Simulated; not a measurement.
# Calculated records

```cif
data_fe
_symmetry_space_group_name_H-M 'P 1'
_symmetry_Int_Tables_number 1
_cell_length_a 14.8040
_cell_length_b 16.0430
_cell_length_c 2.4511
_cell_angle_alpha 90.000
_cell_angle_beta 90.000
_cell_angle_gamma 90.000
_cell_volume 582.15
loop_
_atom_site_label
_atom_site_type_symbol
_atom_site_fract_x
_atom_site_fract_y
_atom_site_fract_z
_atom_site_occupancy
Fe1 Fe 0.36403 0.28290 0.99933 1
Fe2 Fe 0.50002 0.50000 0.00000 1
Fe3 Fe 0.63600 0.28290 0.99933 1
Fe4 Fe 0.77202 0.50000 0.00000 1
Fe5 Fe 0.23317 0.64200 0.37138 1
Fe6 Fe 0.36468 0.42800 0.32572 1
Fe7 Fe 0.50002 0.21601 0.36962 1
Fe8 Fe 0.50002 0.64399 0.32657 1
Fe9 Fe 0.63535 0.42800 0.32572 1
Fe10 Fe 0.76686 0.64200 0.37138 1
Fe11 Fe 0.23317 0.35800 0.62862 1
Fe12 Fe 0.36468 0.57200 0.67428 1
Fe13 Fe 0.50002 0.35601 0.67343 1
Fe14 Fe 0.50002 0.78399 0.63038 1
Fe15 Fe 0.63535 0.57200 0.67428 1
Fe16 Fe 0.76686 0.35800 0.62862 1
Fe17 Fe 0.22801 0.50000 0.00000 1
Fe18 Fe 0.36403 0.71710 0.00067 1
Fe19 Fe 0.63600 0.71710 0.00067 1
_calc_subject 'Fe wire along [111], 19 atoms a period: bands along the axis'
_calc_method 'DFT PBE, plane waves, PAW; relaxation of a wire's period; PAW set soft_1 (and 1 further level or step)'
_calc_program 'unnamed code'
_calc_settings_of_one_run 'cutoff 420 eV, 1×1×33 k-mesh, Fermi-Dirac occupations, smearing width 0.05 eV, collinear spin, PAW set soft 1, starting moments on Fe, summing to 45.6 μB'
_calc_cost '2 runs, 24 min in all on 4 threads of Arm Neoverse V2, shared host (the runs of this entry)'
_calc_notes 'The run is spin-polarised, with a total moment of 50.39 μB a cell (absolute 52.15). Values taken over the cell’s volume include its vacuum. No search over magnetic orders was made; another may lie lower.'
_calc_cell_length_pbe '2.451 Å'
_calc_absolute_moment_pbe '52.2 μB'
_calc_ballistic_conductance_by_band_crossings_a_lower_bound_pbe '12.5 G₀'
```

[Logs are printed without paths, hosts, clocks, repeated set-up lines and the standing remarks that a program may print on its own settings, such as how far it seeks lower states.]

[Hosts, paths, dates, database ids (printed as entryN), source tags and the programs' standing remarks are cut or masked in the printed files.]
